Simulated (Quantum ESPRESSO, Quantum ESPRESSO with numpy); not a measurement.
## AlGaP2 ([001] superlattice of 3 + 3 monolayers, cell built by hand): Seebeck coefficient, 600 K against p-type doping, fitted and tested on a withheld row

The structure was built from a prototype and need not be the compound's stable phase.

System: AlGaP2 ([001] superlattice of 3 + 3 monolayers, cell built by hand), 3 Ga, 6 P and 3 Al in the cell, space group P-4m2. Cell as run: a = 3.856, b = 3.856, c = 16.326 Å, angles 90.0, 90.0, 90.0°, 12 atoms.

Method: DFT PBEsol, scalar-relativistic, plane waves, GBRV ultrasoft pseudopotentials (Quantum ESPRESSO 7.5). Settings shared by all rows: cutoff 45 Ry. Semilocal functionals usually give gaps that are too small, and light masses that are too light along with them. Spin–orbit coupling is left out, which can shift and split bands of the heavier elements. The cell was built by hand with ideal stacking and relaxed free-standing, without a substrate.

Mean of the diagonal.

Computed values, one withheld:

```csv
p-type doping (cm⁻³),"Seebeck coefficient, 600 K (μV/K)"
1.000e17,842.2
1.000e18,643.9
3.000e18,549.3
1.000e19,446.0
3.000e19,?
1.000e20,252.6
3.000e20,166.9
1.000e21,84.3
```

What Seebeck coefficient, 600 K should the row at p-type doping = 3.000e19 cm⁻³ hold? Fit a suitable law to the other rows.

**Law.** For a non-degenerate semiconductor the Seebeck coefficient moves by (k/e) ln 10 = 198 μV/K for each decade of carriers, a straight line in log10 n. Only rows with |S| over 200 μV/K (a picked bound, near the onset of degeneracy) and past any maximum of |S| are used. In symbols, S = c0 + c1 log10 n, with Seebeck coefficient, 600 K in μV/K.

**Fit.** Least squares on 5 rows: the means are 18.4954 for log10 n and 546.8 for the value; the sums about the means are Sxx = 5.00042 and Sxy = -983.408. So c1 = Sxy/Sxx = -196.665 and c0 = 546.8 − c1 × 18.4954 = 4184.2.

```csv
p-type doping (cm⁻³),log10 n,computed,fit,computed − fit
1.000e17,17,842.2,840.89,1.31
1.000e18,18,643.9,644.23,-0.33
3.000e18,18.477,549.3,550.42,-1.12
1.000e19,19,446.0,447.57,-1.57
1.000e20,20,252.6,250.90,1.70
```

The slope is -197 μV/K a decade, 99 % of the non-degenerate 198.

**Prediction.** At p-type doping = 3.000e19 cm⁻³, log10 n = 19.477, so the law predicts 353.76 μV/K. The computed value is 352.5 μV/K, 1.26 below the prediction (0.4 % of it). The row lies between fitted rows, so this is an interpolation. The miss is about equal to the rms residual of the fit, 1.30.

Wall times in the study that this comes from, which may hold more runs than are used here (Quantum ESPRESSO's pw.x, PBEsol, AlGaP2, 12 atoms, cutoff 45 Ry), all on 4 MPI ranks of Arm Neoverse N1, shared host:

| run | k-mesh | dense mesh | runs | wall time |
| --- | --- | --- | --- | --- |
| SCF | 6×6×1 | – | 1 | 3.2 min |
| cell relaxation | 6×6×2 | – | 1 | 32 min |
| SCF | 6×6×2 | – | 1 | 5.6 min |
| states at fixed density | 12×12×4 | 12×12×4 | 1 | 9.4 min |
| bands at fixed density | – | – | 2 | 8 to 21 min each |

Each time is that of one step. Some steps read the files of earlier runs, which need not all be listed here.

[Launcher and loader lines and one remark on files are left out of these logs.]

[Logs are printed without paths, hosts, clocks, repeated set-up lines and the standing remarks that a program may print on its own settings, such as how far it seeks lower states.]

[Hosts, paths, dates, database ids (printed as entryN), source tags and the programs' standing remarks are cut or masked in the printed files.]
